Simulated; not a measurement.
# Relaxing wurtzite SiC, size series (144 atoms), part 2 of 2

Wanted: the relaxed structure of wurtzite SiC, size series (144 atoms) and its electronic structure.

Kohn-Sham DFT, PBE, PAW (set soft_2), plane waves.

The cell: 72 Si and 72 C. The Brillouin zone is sampled at Γ only, in a cell whose shortest periodic width is 8 Å.

So far. Step 3 (Relaxation): The relaxation changed the energy by -0.549 meV/atom, and atoms moved by 0.005 Å r.m.s., 0.005 Å at most.

## 5. Single point at the relaxed geometry

The electronic structure is read at the final geometry, in a run of its own.

The input, input.yaml:

```yaml
crystal:
  lattice:
    - [9.228, 0.0, 0.0]
    - [-4.614, 7.99168, 0.0]
    - [0.0, 0.0, 20.192]
  atoms:
    - { symbol: Si, position: [1.0, 1.0, 0.00027] }
    - { symbol: C, position: [0.11111, 0.22222, 0.03098] }
    - { symbol: Si, position: [0.11111, 0.22222, 0.12527] }
    - { symbol: C, position: [1.0, 1.0, 0.15598] }
    - { symbol: Si, position: [1.0, 1.0, 0.25027] }
    - { symbol: C, position: [0.11111, 0.22222, 0.28098] }
    - { symbol: Si, position: [0.11111, 0.22222, 0.37527] }
    - { symbol: C, position: [1.0, 1.0, 0.40598] }
    - { symbol: Si, position: [1.0, 1.0, 0.50027] }
    - { symbol: C, position: [0.11111, 0.22222, 0.53098] }
    - { symbol: Si, position: [0.11111, 0.22222, 0.62527] }
    - { symbol: C, position: [1.0, 1.0, 0.65598] }
    - { symbol: Si, position: [1.0, 1.0, 0.75027] }
    - { symbol: C, position: [0.11111, 0.22222, 0.78098] }
    - { symbol: Si, position: [0.11111, 0.22222, 0.87527] }
    - { symbol: C, position: [1.0, 1.0, 0.90598] }
    - { symbol: Si, position: [1.0, 0.33333, 0.00027] }
    - { symbol: C, position: [0.11111, 0.55556, 0.03098] }
    - { symbol: Si, position: [0.11111, 0.55556, 0.12527] }
    - { symbol: C, position: [1.0, 0.33333, 0.15598] }
    - { symbol: Si, position: [1.0, 0.33333, 0.25027] }
    - { symbol: C, position: [0.11111, 0.55556, 0.28098] }
    - { symbol: Si, position: [0.11111, 0.55556, 0.37527] }
    - { symbol: C, position: [1.0, 0.33333, 0.40598] }
    - { symbol: Si, position: [1.0, 0.33333, 0.50027] }
    - { symbol: C, position: [0.11111, 0.55556, 0.53098] }
    - { symbol: Si, position: [0.11111, 0.55556, 0.62527] }
    - { symbol: C, position: [1.0, 0.33333, 0.65598] }
    - { symbol: Si, position: [1.0, 0.33333, 0.75027] }
    - { symbol: C, position: [0.11111, 0.55556, 0.78098] }
    - { symbol: Si, position: [0.11111, 0.55556, 0.87527] }
    - { symbol: C, position: [1.0, 0.33333, 0.90598] }
    [... 106 atom lines left out ...]
    - { symbol: Si, position: [0.77778, 0.88889, 0.62527] }
    - { symbol: C, position: [0.66667, 0.66667, 0.65598] }
    - { symbol: Si, position: [0.66667, 0.66667, 0.75027] }
    - { symbol: C, position: [0.77778, 0.88889, 0.78098] }
    - { symbol: Si, position: [0.77778, 0.88889, 0.87527] }
    - { symbol: C, position: [0.66667, 0.66667, 0.90598] }
kpoints:
  mp_grid: { grid: [1, 1, 1] }
hamiltonian:
  xc: pbe
scf:
  occupations: { method: gaussian, width: 0.025 }
output:
  forces: true
  stress: true
  populations: true
  dos:
    method: { smearing: { sigma: 0.1 } }
    de: 0.1
    projected: { site_lists: { C: [C], Si: [Si] } }
  eigenvalues: true
  write_density: true
  write_potential: true
  volumetric_format: npy
  elf: true
```

Launch:

```console
> dft run input.yaml --threads 4 --pin off --max-ram 8192MiB --backend cpu --events-out ev --progress --plain --runs-dir out
```

Numbers of over 12 decimals in the logs are rounded to 6 here.

Output:

```text
[...]
Crystal: 144 atoms, lattice volume = 1489.104 Å³
Basis set: ecut = 420 eV, 29107 PW (Γ), exchange–correlation on 128×128×270 points (8 copies of the dense FFT grid, shifted against one another)
Bands: 432, of which v1, the nominal top of the filled ones, is band 288 counted from 1 (287 counted from 0)
Symmetry: 432 space group operations
[...]
k-points: 1
[...]
SCF iter   1: F=—  HF=-63856.046898 eV  |F-HF|=—  |Δ(HF+E_count)|=         —  Δρ=5.93e-3  dr2=3.99e-1  ethr=1.77e-3  ⟨swp⟩=5.0  Hψ=1828  notcnv=0  defer=91
[...]
SCF iter   6: F=-63855.967806 eV  HF=-63855.967806 eV  |F-HF|=4.73e-8  |Δ(HF+E_count)|=   1.55e-6  Δρ=1.74e-6  dr2=3.86e-8  ethr=1.74e-11  ⟨swp⟩=23.0  Hψ=3682  notcnv=0
SCF 1 converged in 6 iterations: F = -63855.967806 eV  dr2 = 3.86e-8
[...]
SCF converged after 6 iterations
Free energy (F): -63855.967806 eV
[...]
Internal energy: -63855.967806 eV  (E = F + TS)
E sigma→0 (E₀):  -63855.967806 eV
Fermi energy:    10.833257 eV
[...]
--- Forces (eV/Å), atoms counted from 1 ---
  atom   1  Si     0.00000000     0.00000000     0.00510189
  atom   2  C      0.00000000    -0.00000000    -0.00509836
  atom   3  Si     0.00000000     0.00000000     0.00510189
  atom   4  C      0.00000000    -0.00000000    -0.00509836
  atom   5  Si    -0.00000000     0.00000000     0.00510189
  atom   6  C      0.00000000    -0.00000000    -0.00509836
  atom   7  Si    -0.00000000     0.00000000     0.00510189
  atom   8  C      0.00000000    -0.00000000    -0.00509836
  atom   9  Si    -0.00000000     0.00000000     0.00510189
  atom  10  C      0.00000000    -0.00000000    -0.00509836
  atom  11  Si    -0.00000000     0.00000000     0.00510189
  atom  12  C      0.00000000    -0.00000000    -0.00509836
  atom  13  Si     0.00000000     0.00000000     0.00510189
  atom  14  C      0.00000000    -0.00000000    -0.00509836
[...]
atom 143  Si    -0.00000000     0.00000000     0.00510189
  atom 144  C     -0.00000000    -0.00000000    -0.00509836
  max |Σ_I F_I| component: 2.55e-4 eV/Å
--- Stress (GPa, compression-positive) ---
        6.129278      -0.000000       0.000000
        0.000000       6.129278       0.000000
        0.000000       0.000000       0.363367
  P = ⅓ Tr σ = 4.2073 GPa (42.073 kbar)
--- Band table (eV) ---
[...]
--- Löwdin populations: 144 sites ---
  site symbol       q [e]
     0     Si      2.9017
     1      C      5.0180
     2     Si      2.9017
[...]
143      C      5.0180
  spilling = 0.010047 (of n_electrons = 576.000000)
```

It took 23 s on 4 threads of Arm Neoverse V2, shared host; peak memory 1.9 GiB; 87 s of CPU time.

The run gave:

- free energy: -63855.9678 eV
- free energy per atom: -443.4442 eV/atom
- SCF cycles: 6
- pressure: 4.207 GPa
- r.m.s. force component: 0.00294 eV/Å
- longest force: 0.0051 eV/Å
- Fermi energy: 10.83 eV
- gap (highest filled to lowest empty level): 2.253 eV
- spilling of the projection: 0.01005

Löwdin charges by element (they lack the spilled electrons, 0.040 e an atom on average):

```csv
element,coordination,atoms,mean charge (e),spread,least,most
C,all,72,-1.02,0,-1.02,-1.02
Si,all,72,1.10,0,1.10,1.10
```

States in the cell by windows of 1 eV, zero at the Fermi level; the larger projections on atomic orbitals stand beside the total:

```csv
from (eV),to (eV),total,C p,Si p,Si s,C s
-14,-13,26.0,2.2,7.7,5.7,10.2
-13,-12,47.6,2.6,15.5,5.8,23.4
-12,-11,20.4,0.3,7.0,1.3,11.8
-11,-10,0.1,0.0,0.0,0.0,0.0
-10,-9,3.7,1.9,0.8,1.0,0.0
-9,-8,62.8,30.8,8.4,19.0,4.4
-8,-7,55.4,27.7,15.8,6.9,4.7
-7,-6,52.4,28.2,14.7,4.5,4.5
-6,-5,37.9,22.4,10.0,2.3,2.8
-5,-4,22.9,14.9,7.3,0.3,0.2
-4,-3,82.5,55.1,24.2,1.3,1.0
-3,-2,90.9,69.0,19.1,0.6,0.6
-2,-1,23.2,20.4,2.0,0.0,0.0
-1,0,0.1,0.1,0.0,0.0,0.0
0,1,0.3,0.1,0.2,0.0,0.0
1,2,4.4,0.8,2.3,0.1,0.1
2,3,67.4,5.7,30.2,9.3,11.4
3,4,49.5,4.6,19.9,4.6,9.4
4,5,19.1,3.8,6.4,3.1,1.6
```

Between -17 and -14 eV lie 50 more states.

The levels nearest the highest filled one (over half full), pooled over k-points and spins:

```csv
level less the highest filled one (eV),occupation
-0.223,2
-0.223,2
-0.223,2
-0.0535,2
0,2
0,2
2.25,0
2.25,0
3.30,0
3.30,0
3.30,0
3.30,0
```

ELF in the ac plane at fractional y = 0.000, with atoms of Si and C within 0.2 Å of it. It is the smooth field of the valence electrons, not physical close to the nuclei.

Ten even steps from '0' (0.13) to '9' (0.83), each cell a mean:
```
64421244554321345654312345
78730268778610378788501588
27973698339953896259944995
23332333223322333233322332
01356542002455531003455420
13887884115988982127988961
65421244554321345654312345
78730268778610378788401588
27973698339953896259944995
23332333223322333233322332
01356542002455531003455420
13887884115988882127988961
65421244554421345654312345
78730268778610378788401588
27973698339953896259944995
23332333223322333233322332
01356542002455531003455420
13887884115988982127988961
65421244554321345654312345
78730268778610378788501588
27973698339953896259944995
23332333223322333233322332
01356542002455531003455420
13898894115988982127988961
```
Columns run along a (9.2 Å), rows up along c (20.2 Å). Atoms in or near the plane, at fractional coordinates: Si at (0.00, 0.00), C at (0.00, 0.16), Si at (0.00, 0.25), C at (0.00, 0.41), Si at (0.00, 0.50), C at (0.00, 0.66), Si at (0.00, 0.75), C at (0.00, 0.91), Si at (0.33, 0.00), C at (0.33, 0.16), Si at (0.33, 0.25), C at (0.33, 0.41), Si at (0.33, 0.50), C at (0.33, 0.66) and more.

Valence density in the ac plane at fractional y = 0.000, with atoms of Si and C within 0.2 Å of it. It is the smooth field of the valence electrons, not physical close to the nuclei.

Values in e/Å³, 13 rows by 16 columns, each cell a mean:
```
0.8 0.4 0.2 0.2 0.5 0.8 0.5 0.2 0.2 0.4 0.8 0.7 0.3 0.2 0.3 0.7
1.1 0.6 0.3 0.4 0.8 1.1 0.8 0.4 0.3 0.6 1.1 1.0 0.5 0.3 0.5 1.0
0.2 0.3 0.4 0.3 0.3 0.2 0.3 0.3 0.4 0.3 0.2 0.2 0.3 0.4 0.3 0.2
0.4 0.4 0.2 0.3 0.4 0.5 0.4 0.3 0.2 0.4 0.4 0.4 0.3 0.2 0.3 0.4
1.4 0.7 0.3 0.4 1.0 1.4 1.0 0.4 0.3 0.7 1.4 1.2 0.5 0.3 0.5 1.2
0.2 0.2 0.3 0.3 0.2 0.2 0.2 0.3 0.3 0.2 0.2 0.2 0.3 0.3 0.3 0.2
0.3 0.4 0.3 0.4 0.4 0.3 0.4 0.4 0.3 0.4 0.3 0.3 0.4 0.3 0.4 0.3
1.4 0.7 0.2 0.3 0.9 1.5 0.9 0.3 0.2 0.7 1.4 1.2 0.5 0.2 0.4 1.2
0.3 0.3 0.2 0.3 0.3 0.3 0.3 0.3 0.2 0.3 0.3 0.3 0.3 0.2 0.3 0.3
0.2 0.4 0.4 0.4 0.3 0.2 0.3 0.4 0.4 0.4 0.2 0.3 0.4 0.4 0.4 0.3
1.2 0.5 0.2 0.2 0.8 1.2 0.8 0.2 0.2 0.5 1.2 1.0 0.4 0.2 0.4 1.0
0.7 0.4 0.3 0.3 0.5 0.7 0.5 0.3 0.3 0.4 0.7 0.6 0.4 0.3 0.4 0.6
0.2 0.4 0.4 0.4 0.3 0.2 0.3 0.4 0.4 0.4 0.2 0.2 0.4 0.4 0.4 0.3
```
Columns run along a (9.2 Å), rows up along c (20.2 Å). Atoms in or near the plane, at fractional coordinates: Si at (0.00, 0.00), C at (0.00, 0.16), Si at (0.00, 0.25), C at (0.00, 0.41), Si at (0.00, 0.50), C at (0.00, 0.66), Si at (0.00, 0.75), C at (0.00, 0.91), Si at (0.33, 0.00), C at (0.33, 0.16), Si at (0.33, 0.25), C at (0.33, 0.41), Si at (0.33, 0.50), C at (0.33, 0.66) and more.

Mean Löwdin charges: C -1.02, Si +1.10 e (they miss 1.0 % of the electrons, so they add up to more than the cell's charge). The largest share in the top eV of filled states is C p (88 % of the projected weight), and in the lowest eV of empty states Si p (56 % of the projected weight).

A closer look about Si73, picked at random: 8 atoms, nearest first, numbered in the order of the input, with positions taken from that point.

```csv
atom,x,y,z,distance (Å),bonds,Löwdin charge (e)
Si73,0.00,0.00,0.00,0.00,4,1.10
C10,-1.54,-0.89,0.62,1.88,4,-1.02
C58,1.54,-0.89,0.62,1.88,4,-1.02
C74,0.00,1.78,0.62,1.88,4,-1.02
C72,0.00,0.00,-1.90,1.90,4,-1.02
Si9,-1.54,-2.66,0.00,3.08,4,1.10
Si57,1.54,-2.66,0.00,3.08,4,1.10
Si25,-3.08,0.00,0.00,3.08,4,1.10
```

The column of bonds counts only the pairs C-Si within 2.28 Å; other neighbours, such as metal atoms beside each other in a compound, aren't counted, and periodic images can show an atom twice.

## 6. A changed input

The input is spoilt on purpose; the run shows how that looks.

The input, input.yaml:

```yaml
crystal:
  lattice:
    - [9.228, 0.0, 0.0]
    - [-4.614, 7.99168, 0.0]
    - [0.0, 0.0, 20.192]
  atoms:
    [... the 144 atom lines of step 2 ...]
kpoints:
  mp_grid: { grid: [1, 1, 1] }
hamiltonian:
  xc: pbe
scf:
  occupations: { method: gaussian, width: 0.025 }
  max_iter: 100
output:
  forces: true
basis:
  ENCUT: 0.3
```

Output:

```text
Error: YAML parse error: error: line 161 column 3: unknown field `ENCUT`, expected one of ecutwfc, ecutrho_ratio, smooth_cutoff_half_width, xc_grid, low_memory, fft_grid_basis, precision, gaussian, splines
   --> <input>:161:3
    |
159 |   forces: true
160 | basis:
161 |   ENCUT: 0.3
    |   ^ unknown field `ENCUT`, expected one of ecutwfc, ecutrho_ratio, smooth_cutoff_half_width, xc_grid, low_memory, fft_grid_basis, precision, gaussian, splines
```

Elapsed: 0.02 s, on 4 threads; peak memory 0.022 GiB.

The input was rejected at the start.

The program's message: “Error: YAML parse error: error: line 161 column 3: unknown field `ENCUT`, expected one of ecutwfc, ecutrho_ratio, smooth_cutoff_half_width, xc_grid, low_memory, fft_grid_basis, precision, gaussian, sp …”

The fault in the input: a keyword of another program (basis.ENCUT = 0.3). The fix is to take the foreign keyword out.

## 7. What came out

- energy change in the relaxation: -0.549 meV/atom
- r.m.s. displacement: 0.005 Å
- largest displacement: 0.005 Å
- free energy per atom: -443.4442 eV/atom
- density: 3.219 g/cm³
- pressure: 4.207 GPa
- r.m.s. force component: 0.00294 eV/Å
- gap (highest filled to lowest empty level): 2.253 eV
- wall time of the 3 DFT runs: 73 s

Relaxation lowers the energy by 0.549 meV/atom and moves atoms by 0.005 Å r.m.s.; the r.m.s. force component goes from 0.11 to 0.0029 eV/Å, the pressure goes from 4.2 to 4.2 GPa, and the gap from 2.18 to 2.25 eV. By the final cutoffs no bond was broken or made. First to last step the energy falls by 0.079 eV; the largest move, 0.005 Å, is that of Si1, with 143 other atoms within 2 % of it. With the cutoffs above, all C atoms have 4 and all Si atoms have 4 bonded neighbours. The highest filled and lowest empty levels differ by 2.25 eV at Γ alone; the mesh holds the band edges only if they fold onto it, so the gap at this level can be narrower or closed, while semilocal functionals tend to narrow gaps against experiment.

Caveats: The stress is far from hydrostatic: its diagonal is 6.1, 6.1, 0.4 GPa, compression counted positive. The pressure of 4.2 GPa says that the cell would expand at this level of theory.

[Logs are printed without paths, hosts, clocks, repeated set-up lines and the standing remarks that a program may print on its own settings, such as how far it seeks lower states.]

[Hosts, paths, dates, database ids (printed as entryN), source tags and the programs' standing remarks are cut or masked in the printed files.]
